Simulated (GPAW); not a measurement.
## disilanedithiol between two Pt chains: current against bias, fitted and tested on a withheld row

System: disilanedithiol between two Pt chains, 14 Pt, 2 S, 4 H and 2 Si in the cell. Cell as run: a = 12.192, b = 10.533, c = 40.579 Å, angles 90.0, 90.0, 90.0°, 22 atoms. From the study “Ballistic transport through disilanedithiol between two Pt chains, cheap and dear”.

Method: GPAW LCAO, PAW setups; Landauer transmission from Green's functions with principal layers (ASE), zero bias; GPAW LCAO, PAW setups; Landauer transmission from Green's functions with principal layers (ASE), zero bias (GPAW 26.7.0). Settings shared by all rows: DZP basis, PBE, grid spacing 0.2 Å, smearing width 0.1 eV, energies (-2, 2, 0.05) eV, broadening 0.0001 eV, 1×1×2 SCF mesh, 10 k-points along the leads, period 12 Å, temperature 500 K. A change of numerical settings alone (smearing 0.01) gives 0.530 G₀, so the conductance is not converged in them and the ranking of the bases holds for these settings only. The geometry was built from estimated bond lengths and not relaxed, so the numbers describe this model structure. The run had no spin polarisation, so a magnetic state, which chains and small molecules with open shells often have, wasn't tested. Spin-orbit coupling is left out, which matters for the heavy atoms here. Semilocal functionals put molecular levels too near the Fermi level, so such conductances usually come out too high, and chain electrodes have a sharper density of states than real ones.

Current through one cell, from the zero-bias transmission. not self-consistent under bias; the bias window is split evenly.

Results; the value marked ? is withheld:

| bias (V) | current (μA) |
| --- | --- |
| 0.1 | 3.53 |
| 0.2 | 7.05 |
| 0.5 | 17.43 |
| 1 | 31.76 |
| 1.5 | ? |
| 2 | 53.42 |

Q: What current should the row at bias = 1.5 V hold? Fit a suitable law to the other rows.

**Law.** With a transmission fixed at zero bias and a window split evenly, the current is odd in the bias: the first term is the conductance and the next ones follow the change of the transmission across the window. In symbols, I = c1 V + c3 V³ + c5 V⁵, with current in μA.

**Fit.** Least squares on 5 rows gives c1 = 35.8758, c3 = -4.7122 and c5 = 0.60519.

```
bias (V)  computed     fit  computed − fit
     0.1      3.53   3.583          -0.053
     0.2      7.05   7.138          -0.088
     0.5     17.43  17.368           0.062
       1     31.76  31.769          -0.009
       2     53.42  53.420           0.000
```

In this fit the linear term is a conductance of 0.463 G₀ (G₀ = 77.48 μS).

**Prediction.** At bias = 1.5 V the law predicts 42.506 μA. The computed value is 44.25 μA, 1.744 above the prediction (4.1 % of it). The row lies between fitted rows, so this is an interpolation. The miss is 32 times the rms residual of the fit, 0.054.

So the prediction fails: the law follows the fitted rows but not this one.

The run (GPAW, transmission, PBE, LCAO, SiH2Pt7S, 22 atoms, k-mesh 1×1×2, basis dzp, transverse mesh 1×1) took 4.7 min on 1 thread of Intel Xeon Platinum 8375C at 2.90GHz (Ice Lake), shared host.

[Logs are printed without paths, hosts, clocks, repeated set-up lines and the standing remarks that a program may print on its own settings, such as how far it seeks lower states.]

[Hosts, paths, dates, database ids (printed as entryN), source tags and the programs' standing remarks are cut or masked in the printed files.]
